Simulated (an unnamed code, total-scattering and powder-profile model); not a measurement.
## Local structure from G(r)

The sample is crystalline BaTi3Ni. Simulated PDF in the usual small-box form: Gaussian pair peaks weighted by bi bj/⟨b⟩² (atomic numbers for X-rays), the baseline −4πρ₀r, resolution damping and a Fourier cut at Qmax. Settings: X-ray weights (bi = Z), Uiso Ba 0.0034, Ni 0.0037, Ti 0.004 Å², Qmax 27 Å⁻¹, Qdamp 0.04 Å⁻¹, Qbroad 0.01 Å⁻¹, δ₂ 2 Å², r up to 8.0 Å.

```text
 0.90  -0.53   1.00  -0.49   1.10  -0.64   1.20  -0.63
 1.30  -0.71   1.40  -0.79   1.50  -0.76   1.60  -0.94
 1.70  -0.85   1.80  -1.04   1.90  -1.00   2.00  -1.07
 2.10  -1.20   2.20  -1.06   2.30  -1.31   2.40   0.84
 2.50   2.62   2.60   0.29   2.70  -1.56   2.80  -1.41
 2.90  -1.59   3.00  -1.46   3.10  -0.26   3.20  -0.35
 3.30  -1.23   3.40  -1.85   3.50   1.10   3.60   9.16
 3.70   8.29   3.80   0.51   3.90  -0.35   4.00  -0.56
 4.10  -1.70   4.20  -2.02   4.30  -1.95   4.40   1.44
 4.50   2.25   4.60  -0.89   4.70  -2.54   4.80  -2.48
 4.90  -2.53   5.00  -1.11   5.10   1.76   5.20   1.16
 5.30  -1.82   5.40  -2.78   5.50  -2.85   5.60  -1.80
 5.70   3.48   5.80   5.61   5.90   1.50   6.00   0.26
 6.10  -1.39   6.20  -2.11   6.30   0.34   6.40  -0.86
 6.50   1.02   6.60   3.13   6.70   0.70   6.80   0.11
 6.90  -0.71   7.00  -1.96   7.10  -1.40   7.20   3.66
 7.30   8.00   7.40   4.18   7.50   0.03   7.60  -2.11
 7.70  -3.89   7.80  -3.88   7.90  -4.05   8.00  -3.17
```
(pairs of r in Å and G in Å⁻²)

Q: Which pairs make the first peaks, at what distances and how many?

| maximum (Å) | G (Å⁻²) | heaviest pairs near it |
| --- | --- | --- |
| 2.49 | 2.7 | Ni–Ti 2.493 Å, 4 per Ni on average; Ti–Ti 2.493 Å, 2.7 per Ti on average |
| 3.15 | -0.1 | Ni–Ti 3.161 Å, 4 per Ni on average |
| 3.64 | 10.6 | Ba–Ti 3.630 to 3.653 Å, 12 per Ba on average; Ba–Ni 3.653 Å, 4 per Ba on average |
| 3.94 | 0.0 | Ba–Ti 3.995 Å, 2 per Ba on average; Ti–Ti 3.857 Å, 2.7 per Ti on average |

Weights bi bj/⟨b⟩² an atom pair: Ba–Ba 3.48, Ba–Ni 1.74, Ba–Ti 1.37, Ni–Ni 0.87, Ni–Ti 0.68, Ti–Ti 0.54.

Below the shortest distance G follows −4πρ₀r with ρ₀ = 0.0433 Å⁻³, a slope of -0.544 Å⁻³. The cut at Qmax adds ripples of period 2π/Qmax = 0.23 Å.

The structure:

Space group I-4m2 (no. 119), a = 4.4699 Å, c = 11.5607 Å.

```
site  atom    x    y       z
  2a    Ba    0    0       0
  2d    Ni  1/2    0     1/4
  2c    Ti    0  1/2     1/4
  4e    Ti    0    0  0.3456
```

A made-up structure: cell and coordinates come from a PBE relaxation of a made-up starting structure.

The run (unnamed code, cell relaxation, PBE, spin-polarised, BaTi3Ni, 5 atoms, k-mesh 8×8×8, cutoff 420 eV) took 2.6 min on 4 threads of Arm Neoverse V2, shared host.

[Logs are printed without paths, hosts, clocks, repeated set-up lines and the standing remarks that a program may print on its own settings, such as how far it seeks lower states.]

[A formula made up here can match a known compound.]
